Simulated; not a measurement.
**Simulated STM of V monolayer on Au(100), started antiferromagnetic**

Wanted: filled- and empty-state images of V monolayer on Au(100), started antiferromagnetic.

Method: plane-wave DFT, PBE, built-in PAW, in the first sound run; inputs show where later runs differ.

This is a report of a sequence of runs, with most program output left out.

## Step 1: The starting structure

The cell holds 10 atoms: 8 Au and 2 V. Cell: a = 4.080 Å, b = 4.080 Å, c = 25.160 Å, α = 90.0°, β = 90.0°, γ = 90.0°. Vacuum lies along c.

## Step 2: Relaxation

The structure is relaxed first, because levels and dipoles at a surface follow the positions of the outer atoms.

Contents of input.yaml:

```yaml
crystal:
  lattice:
    - [4.08, 0.0, 0.0]
    - [0.0, 4.08, 0.0]
    - [0.0, 0.0, 25.16]
  atoms:
    - { symbol: Au, position: [0.0, 0.0, 0.3378378378] }
    - { symbol: Au, position: [0.5, 0.5, 0.3378378378] }
    - { symbol: Au, position: [0.0, 0.5, 0.4189189189] }
    - { symbol: Au, position: [0.5, 0.0, 0.4189189189] }
    - { symbol: Au, position: [0.0, 0.0, 0.5] }
    - { symbol: Au, position: [0.5, 0.5, 0.5] }
    - { symbol: Au, position: [0.0, 0.5, 0.5810810811] }
    - { symbol: Au, position: [0.5, 0.0, 0.5810810811] }
    - { symbol: V, position: [0.0, 0.0, 0.6621621622], spin: 3.0 }
    - { symbol: V, position: [0.5, 0.5, 0.6621621622], spin: -3.0 }
magnetization:
  spin_polarized: true
kpoints:
  mp_grid: { grid: [7, 7, 1] }
hamiltonian:
  xc: pbe
scf:
  occupations: { method: fermi_dirac, width: 0.1 }
  convergence: { dr2_threshold: 1.0e-08 }
efield:
  axis: 3
  dipole_correction: true
  ramp_position: 0.97
  ramp_width: 0.06
relax:
  f_tol: 0.015
  max_steps: 90
  constraints: [{ sites: [0, 1, 2, 3] }]
output:
  write_potential: true
  write_density: true
  volumetric_format: npy
```

On the command line:

```
dft run input.yaml --threads 4 --pin off --max-ram 6144MiB --backend cpu --events-out ev --progress --plain --runs-dir out
```

It took 2.6 min on 4 threads of Arm Neoverse V1, shared host; peak memory 1.6 GiB; 10 min of CPU time.

Relaxation path:

| step | energy less that of the first step (eV) | largest force component (eV/Å) |
| --- | --- | --- |
| 1 | 0.0000 | 1.1395 |
| 2 | -0.2006 | 0.2530 |
| 3 | -0.2316 | 0.0116 |

Forces are held to the 8 operations that the run works with; a distortion that breaks them can't arise in this run.

The atoms that moved most (Å):

| atom | dx | dy | dz | length |
| --- | --- | --- | --- | --- |
| Au7 | 0.000 | 0.000 | 0.258 | 0.258 |
| Au8 | 0.000 | 0.000 | 0.258 | 0.258 |
| Au5 | 0.000 | 0.000 | 0.100 | 0.100 |
| Au6 | 0.000 | 0.000 | 0.100 | 0.100 |
| V9 | 0.000 | 0.000 | 0.083 | 0.083 |
| V10 | 0.000 | 0.000 | 0.083 | 0.083 |

This step gave:

```
energy at zero smearing        : -111015.3788 eV
work function, upper face      : 4.443 eV
work function, lower face      : 5.063 eV
dipole along the normal        : 0.05702 e·Å
step between the vacuum levels : -0.6199 eV
```

Site moment by atom:

| atom | site moment (μB) |
| --- | --- |
| Au1 | -0.01 |
| Au2 | 0.01 |
| Au3 | 0.00 |
| Au4 | 0.00 |
| Au5 | -0.02 |
| Au6 | 0.02 |
| Au7 | 0.00 |
| Au8 | 0.00 |
| V9 | 2.07 |
| V10 | -2.07 |

The relaxation took 3 steps and lowered the energy by 0.23 eV; the largest force on the free atoms ends at 0.012 eV/Å.

The work function of the upper face is 4.44 eV.

## Step 3: Band densities for the images

This step: plane-wave DFT, PBE, built-in PAW; Tersoff-Hamann images.

In the Tersoff-Hamann model the current follows the density of the states between the Fermi level and the bias, at the tip's place. That density is a faint tail, so the mesh is dense, empty bands are added and converged tightly, and narrow windows give the spectrum.

Contents of input.yaml:

```yaml
crystal:
  lattice:
    - [4.08, 0.0, 0.0]
    - [0.0, 4.08, 0.0]
    - [0.0, 0.0, 25.16]
  atoms:
    - { symbol: Au, position: [0.0, 0.0, 0.3378378378] }
    - { symbol: Au, position: [0.5, 0.5, 0.3378378378] }
    - { symbol: Au, position: [0.0, 0.5, 0.4189189189] }
    - { symbol: Au, position: [0.5, 0.0, 0.4189189189] }
    - { symbol: Au, position: [0.0, 0.0, 0.5039775707] }
    - { symbol: Au, position: [0.5, 0.5, 0.5039775637] }
    - { symbol: Au, position: [0.0, 0.5, 0.5913351108] }
    - { symbol: Au, position: [0.5, 0.0, 0.5913351108] }
    - { symbol: V, position: [0.0, 0.0, 0.665451687], spin: 3.0 }
    - { symbol: V, position: [0.5, 0.5, 0.665451644], spin: -3.0 }
magnetization:
  spin_polarized: true
kpoints:
  mp_grid: { grid: [14, 14, 1] }
hamiltonian:
  xc: pbe
scf:
  occupations: { method: fermi_dirac, width: 0.05 }
  convergence: { dr2_threshold: 1.0e-09 }
  n_extra_bands: 22
efield:
  axis: 3
  dipole_correction: true
  ramp_position: 0.97
  ramp_width: 0.06
output:
  band_densities:
    - { e_range: [-0.1, 0] }
    - { e_range: [-0.5, 0] }
    - { e_range: [-1.0, 0] }
    - { e_range: [0, 0.1] }
    - { e_range: [0, 0.5] }
    - { e_range: [0, 1.0] }
    - { e_range: [-2.0, -1.8] }
    - { e_range: [-1.8, -1.6] }
    - { e_range: [-1.6, -1.4] }
    - { e_range: [-1.4, -1.2] }
    - { e_range: [-1.2, -1.0] }
    - { e_range: [-1.0, -0.8] }
    - { e_range: [-0.8, -0.6] }
    - { e_range: [-0.6, -0.4] }
    - { e_range: [-0.4, -0.2] }
    - { e_range: [-0.2, 0.0] }
    - { e_range: [0.0, 0.2] }
    - { e_range: [0.2, 0.4] }
    - { e_range: [0.4, 0.6] }
    - { e_range: [0.6, 0.8] }
    - { e_range: [0.8, 1.0] }
    - { e_range: [1.0, 1.2] }
    - { e_range: [1.2, 1.4] }
    - { e_range: [1.4, 1.6] }
    - { e_range: [1.6, 1.8] }
    - { e_range: [1.8, 2.0] }
  band_residual_tolerance: 0.0001
  dos: { projected: true, e_range: [-5, 4] }
  write_potential: true
  write_density: true
  volumetric_format: npy
```

It took 4.6 min on 4 threads; peak memory 3.6 GiB; 18 min of CPU time.

This step gave:

```
energy at zero smearing        : -111015.3861 eV
work function, upper face      : 4.507 eV
work function, lower face      : 5.044 eV
dipole along the normal        : 0.04943 e·Å
decay constant at -0.1 V       : 1.109 Å⁻¹
decay constant at -0.5 V       : 1.101 Å⁻¹
decay constant at -1 V         : 1.129 Å⁻¹
decay constant at +0.1 V       : 1.049 Å⁻¹
decay constant at +0.5 V       : 1.050 Å⁻¹
decay constant at +1 V         : 1.065 Å⁻¹
step between the vacuum levels : -0.5373 eV
```

Tip height over the top atom over a1 and a2. Constant current at the density 7.204e-05 e/Å^3, sample bias +0.1 V, tip polarisation 0.4 along the up spin.

Ten even steps from '0' (3.44 Å) to '9' (3.58 Å), each cell a mean:
```
999988766544332223344566788999
999988765543332223334556788999
988887665443322222334456678888
887776655433222222233455667778
777666544332221112223344566677
666555443322111111122334455566
555444332221111011112223344455
444433322211000000011222333444
333332221110000000001112223333
332222211100000000000111222223
222222111100000000000111122222
332222211100000000000111222223
333322221110000000001112222333
444333222111000000011122233344
554444332221110001112223344445
655554433222111111122233445555
766665544332211111223344556666
877776654433222222233445667777
888877665443322222334456677888
999887765543322222334556778899
999988766544332223344566788999
999988776544333233344567788999
```
Columns: a1 from 0 to 0.967; rows upwards: a2 from 0 to 0.967.

Tip height over the top atom over a1 and a2. Constant current at the density 3.722e-04 e/Å^3, sample bias +1 V, tip polarisation 0.4 along the up spin.

Ten even steps from '_' (3.41 Å) to '@' (3.61 Å), each cell a mean:
```
@@@@@@@@@@%%####**++====----::::::----====++**####%%@@@@@@@@
@@@@@@@@%%%%##****++====----::::::----====++****##%%%%@@@@@@
@@@@%%%%%%####**++++==----::::::::::----==++++**####%%%%%%@@
%%%%%%######****++====--::::::::::::::--====++****######%%%%
########****++++====----::::::..::::::----====++++****######
********++++++====----::::..........::::----====++++++******
++++++++======----::::::..............::::::----======++++++
==========------::::......__________......::::------========
------------::::::......______________......::::::----------
------::::::::::......__________________......::::::::::----
::::::::::::::......______________________......::::::::::::
----::::::::::........__________________........::::::::::--
----------::::::......__________________......::::::--------
========------::::::......__________......::::::------======
++++++========----::::..................::::----========++++
******++++++====----::::..............::::----====++++++****
######******++++====--::::::......::::::--====++++******####
%%%%%%####****++++==----::::::::::::::----==++++****####%%%%
%%%%%%%%%%####**++++==----::::::::::----==++++**####%%%%%%%%
@@@@@@@@%%%%##****++====----::::::----====++****##%%%%@@@@@@
@@@@@@@@%%%%####**++====----::::::----====++**####%%%%@@@@@@
@@@@@@@@@@%%####**++++==----::::::----==++++**####%%@@@@@@@@
```
Columns: a1 from 0 to 0.967; rows upwards: a2 from 0 to 0.967.

Tip height over the top atom over a1 and a2. Constant current at the density 1.046e-04 e/Å^3, sample bias -0.1 V, tip polarisation 0.4 along the up spin.

Ten even steps from '_' (3.43 Å) to '@' (3.59 Å), each cell a mean:
```
@@@@@@@@%%%%####**++++====----------====++++**####%%%%@@@@@@
@@@@@@@@%%%%##****++====--------------====++****##%%%%@@@@@@
@@@@%%%%%%####**++++==--------::--------==++++**####%%%%%%@@
%%%%%%####****++++==------::::::::::------==++++****####%%%%
########****++++==----::::::::::::::::::----==++++****######
********++++====----::::::..........::::::----====++++******
++++++++======----::::..................::::----======++++++
==========----::::::......__________......::::::----========
====--------::::......__________________......::::--------==
----------::::::....______________________....::::::--------
--------::::::......______________________......::::::------
----------::::::....______________________....::::::--------
==----------::::......__________________......::::----------
========------::::......______________......::::------======
++++++++====----::::::........__........::::::----====++++++
******++++++====----::::..............::::----====++++++****
######****++++====----::::::......::::::----====++++****####
%%%%######****++++==----::::::::::::::----==++++****######%%
%%%%%%%%####****++====------::::::------====++****####%%%%%%
@@@@@@%%%%%%##****++====--------------====++****##%%%%%%@@@@
@@@@@@@@%%%%####**++++====----------====++++**####%%%%@@@@@@
@@@@@@@@@@%%####**++++====----------====++++**####%%@@@@@@@@
```
Columns: a1 from 0 to 0.967; rows upwards: a2 from 0 to 0.967.

Tip height over the top atom over a1 and a2. Constant current at the density 4.767e-04 e/Å^3, sample bias -1 V, tip polarisation 0.4 along the up spin.

Ten even steps from '0' (3.456 Å) to '9' (3.513 Å), each cell a mean:
```
999999999999999999999999999999
999999999999999999999999999999
999999999988888888888999999999
999999988888777777788888999999
999999888777666666677788899999
999998877665555555556677889999
999988776654443334445667788999
999988766543322222334566788999
999988765432211111223456788999
999987765432100000123456778999
999987765432100000123456778999
999987765432100000123456778999
999987765432111011123456778999
999988765543222122234556788999
999988776554433333445567788999
999998877665544444556677889999
999998887776666666667778889999
999999988877777777777888999999
999999999888888888888899999999
999999999999999999999999999999
999999999999999999999999999999
999999999999999999999999999999
```
Columns: a1 from 0 to 0.967; rows upwards: a2 from 0 to 0.967.

Density over a1 and a2. Constant height 3.5 Å over the top atom, sample bias +1 V.

Ten even steps from '_' (3.49 × 1e-4 e/Å³) to '@' (3.91 × 1e-4 e/Å³), each cell a mean:
```
@@@@@@@@%%####**++--::::..__________..::::--++**####%%@@@@@@
@@@@@@%%%%##****++==--::....______....::--==++****##%%%%@@@@
%%%%%%%%####****++==----::::......::::----==++****####%%%%%%
##########******++++====--------------====++++******########
****************++++++++==============++++++++**************
==++++++++++++++++**************************++++++++++++++++
--------====++++******##################******++++====------
::::::::--====++****####%%%%%%%%%%%%%%####****++====--::::::
........::--==++****##%%%%@@@@@@@@@@%%%%##****++==--::......
______..::--==++**####%%@@@@@@@@@@@@@@%%####**++==--::..____
______....::--==**####%%@@@@@@@@@@@@@@%%####**==--::....____
______..::::--++**####%%@@@@@@@@@@@@@@%%####**++--::::..____
____....::--==++****##%%%%@@@@@@@@@@%%%%##****++==--::....__
....::::----==++****####%%%%%%%%%%%%%%####****++==----::::..
--------====++++******##################******++++====------
========++++++++******************************++++++++======
**************++++++++++++++++==++++++++++++++++************
##########******++++====--------------====++++******########
%%%%%%%%####****++====--::::::::::::::--====++****####%%%%%%
@@@@@@%%%%##****++==--::..............::--==++****##%%%%@@@@
@@@@@@@@%%####**++==--::..__________..::--==++**####%%@@@@@@
@@@@@@@@%%####**==--::....__________....::--==**####%%@@@@@@
```
Columns: a1 from 0 to 0.967; rows upwards: a2 from 0 to 0.967.

The local density of states 4 A over the top atom by energy, zero at the Fermi level; values in e/(Å³ eV):

| energy (eV) | mean over the cell | over the first top atom | over the second top atom | over V (atom 9) | over Au (atom 7) |
| --- | --- | --- | --- | --- | --- |
| -1.90 | 2.7e-6 | 2.7e-6 | 2.7e-6 | 2.7e-6 | 2.7e-6 |
| -1.70 | 4.6e-6 | 4.5e-6 | 4.5e-6 | 4.5e-6 | 4.6e-6 |
| -1.50 | 7.5e-6 | 7.5e-6 | 7.5e-6 | 7.5e-6 | 7.5e-6 |
| -1.30 | 1.3e-5 | 1.3e-5 | 1.3e-5 | 1.3e-5 | 1.4e-5 |
| -1.10 | 1.6e-5 | 1.6e-5 | 1.6e-5 | 1.6e-5 | 1.6e-5 |
| -0.90 | 5.5e-5 | 5.1e-5 | 5.1e-5 | 5.1e-5 | 5.8e-5 |
| -0.70 | 7.2e-5 | 6.6e-5 | 6.6e-5 | 6.6e-5 | 7.7e-5 |
| -0.50 | 7.3e-5 | 6.5e-5 | 6.5e-5 | 6.5e-5 | 8.0e-5 |
| -0.30 | 1.4e-4 | 1.3e-4 | 1.3e-4 | 1.3e-4 | 1.5e-4 |
| -0.10 | 4.4e-4 | 4.4e-4 | 4.4e-4 | 4.4e-4 | 4.3e-4 |
| -0.05 | 3.5e-4 | 3.5e-4 | 3.5e-4 | 3.5e-4 | 3.4e-4 |
| 0.05 | 2.5e-4 | 2.6e-4 | 2.6e-4 | 2.6e-4 | 2.5e-4 |
| 0.10 | 2.1e-4 | 2.1e-4 | 2.1e-4 | 2.1e-4 | 2.0e-4 |
| 0.30 | 1.4e-4 | 1.4e-4 | 1.4e-4 | 1.4e-4 | 1.4e-4 |
| 0.50 | 7.5e-5 | 7.7e-5 | 7.7e-5 | 7.7e-5 | 7.2e-5 |
| 0.70 | 1.2e-4 | 1.3e-4 | 1.3e-4 | 1.3e-4 | 1.2e-4 |
| 0.90 | 1.0e-4 | 1.2e-4 | 1.2e-4 | 1.2e-4 | 8.7e-5 |
| 1.10 | 1.1e-4 | 1.3e-4 | 1.3e-4 | 1.3e-4 | 8.9e-5 |
| 1.30 | 1.2e-4 | 1.2e-4 | 1.2e-4 | 1.2e-4 | 1.2e-4 |
| 1.50 | 9.0e-5 | 9.3e-5 | 9.3e-5 | 9.3e-5 | 8.7e-5 |
| 1.70 | 1.0e-4 | 1.1e-4 | 1.1e-4 | 1.1e-4 | 9.7e-5 |
| 1.90 | 2.0e-4 | 2.2e-4 | 2.2e-4 | 2.2e-4 | 1.7e-4 |

The spin polarisation of the vacuum states at 4 A by energy, zero at the Fermi level:

| energy (eV) | mean over the cell | over the first top atom | over the second top atom | over V (atom 9) | over Au (atom 7) |
| --- | --- | --- | --- | --- | --- |
| -1.90 | 1.9e-5 | 0.105 | -0.104 | 0.105 | 1.8e-5 |
| -1.70 | 2.0e-5 | 0.140 | -0.140 | 0.140 | 2.0e-5 |
| -1.50 | 1.8e-5 | 0.0211 | -0.0211 | 0.0211 | 1.8e-5 |
| -1.30 | 2.8e-5 | 0.0735 | -0.0734 | 0.0735 | 2.7e-5 |
| -1.10 | 1.6e-5 | 0.0586 | -0.0585 | 0.0586 | 1.6e-5 |
| -0.90 | 2.0e-5 | -0.207 | 0.207 | -0.207 | 1.9e-5 |
| -0.70 | 1.7e-5 | -0.393 | 0.393 | -0.393 | 1.6e-5 |
| -0.50 | 2.1e-5 | -0.0399 | 0.0399 | -0.0399 | 1.9e-5 |
| -0.30 | 5.5e-5 | 0.0128 | -0.0126 | 0.0128 | 5.1e-5 |
| -0.10 | 1.2e-5 | 0.264 | -0.264 | 0.264 | 1.2e-5 |
| -0.05 | 5.3e-6 | 0.383 | -0.383 | 0.383 | 5.2e-6 |
| 0.05 | -1.5e-5 | 0.274 | -0.274 | 0.274 | -1.5e-5 |
| 0.10 | -1.5e-5 | 0.279 | -0.279 | 0.279 | -1.6e-5 |
| 0.30 | -1.8e-5 | 0.185 | -0.185 | 0.185 | -1.9e-5 |
| 0.50 | -1.2e-5 | 0.358 | -0.358 | 0.358 | -1.4e-5 |
| 0.70 | -8.4e-6 | 0.738 | -0.738 | 0.738 | -8.6e-6 |
| 0.90 | -5.7e-6 | 0.819 | -0.819 | 0.819 | -8.2e-6 |
| 1.10 | -5.0e-6 | 0.787 | -0.787 | 0.787 | -7.5e-6 |
| 1.30 | -1.8e-6 | 0.234 | -0.234 | 0.234 | 5.0e-7 |
| 1.50 | 8.8e-7 | 0.397 | -0.397 | 0.397 | -3.5e-7 |
| 1.70 | -5.3e-7 | 0.223 | -0.223 | 0.223 | 2.3e-7 |
| 1.90 | 5.5e-5 | -0.561 | 0.561 | -0.561 | 5.4e-5 |

States from -0.1 to 0 eV. The planar mean of the window's density by height over the top atom:

| height over the top atom (Å) | planar mean of the window's density (e/Å³) |
| --- | --- |
| 1.50 | 0.00565 |
| 1.75 | 0.00372 |
| 2.00 | 0.00234 |
| 2.25 | 0.00144 |
| 2.50 | 8.7e-4 |
| 2.75 | 5.2e-4 |
| 3.00 | 3.1e-4 |
| 3.25 | 1.8e-4 |
| 3.50 | 1.0e-4 |
| 3.75 | 6.1e-5 |
| 4.00 | 3.5e-5 |
| 4.25 | 2.0e-5 |
| 4.50 | 1.1e-5 |
| 4.75 | 6.4e-6 |
| 5.00 | 3.6e-6 |
| 5.25 | 2.0e-6 |
| 5.50 | 1.1e-6 |
| 5.75 | 6.4e-7 |
| 6.00 | 3.6e-7 |
| 6.25 | 2.0e-7 |
| 6.50 | 1.1e-7 |
| 6.75 | 6.2e-8 |

[end of part 1 of 2]

[Logs are printed without paths, hosts, clocks, repeated set-up lines and the standing remarks that a program may print on its own settings, such as how far it seeks lower states.]

[Hosts, paths, dates, database ids (printed as entryN), source tags and the programs' standing remarks are cut or masked in the printed files.]
